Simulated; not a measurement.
# Calculated records

## Stretching the linear Mg-F chain

The cell holds 2 atoms: 1 Mg and 1 F. Its edges and angles: a = 7.500 Å, b = 7.500 Å, c = 3.773 Å, α = 90.0°, β = 90.0°, γ = 90.0°. Vacuum lies along a and b. The structure's axis is c.

```xyz
2
Lattice="7.5000 0.0000 0.0000 0.0000 7.5000 0.0000 0.0000 0.0000 3.7729" Properties=species:S:1:pos:R:3
Mg    3.7500    3.7500    0.0000
F     3.7500    3.7500    1.8865
```

- method: DFT PBE, plane waves, PAW; relaxation of a chain's period (and 2 further levels or steps)
- program: unnamed code
- settings of one run: cutoff 420 eV, 1×1×21 k-mesh, Fermi-Dirac occupations, smearing width 0.05 eV, collinear spin, starting moments 0.5 0 μB
- cost: 11 runs, 17 min in all on 4 threads of Arm Neoverse N1, shared host (the runs of this entry)
- notes: Values taken over the cell’s volume include its vacuum. The program’s warnings: seeded moment not kept.
- relaxed cell length: 3.773 Å
- conductance at period × 0.88: 1.000 G₀
- conductance at period × 1.0: 1.000 G₀
- conductance at period × 1.13: 1.000 G₀
- conductance at period × 1.3: 1.000 G₀
- absolute moment at period × 0.88: 0 μB
- absolute moment at period × 1.0: 0 μB
- absolute moment at period × 1.3: 0 μB

No moment survives at any length. At the relaxed period it is a straight line with bonds of 1.89 Å, as the straight start enforces by symmetry.

[Logs are printed without paths, hosts, clocks, repeated set-up lines and the standing remarks that a program may print on its own settings, such as how far it seeks lower states.]

[Hosts, paths, dates, database ids (printed as entryN), source tags and the programs' standing remarks are cut or masked in the printed files.]
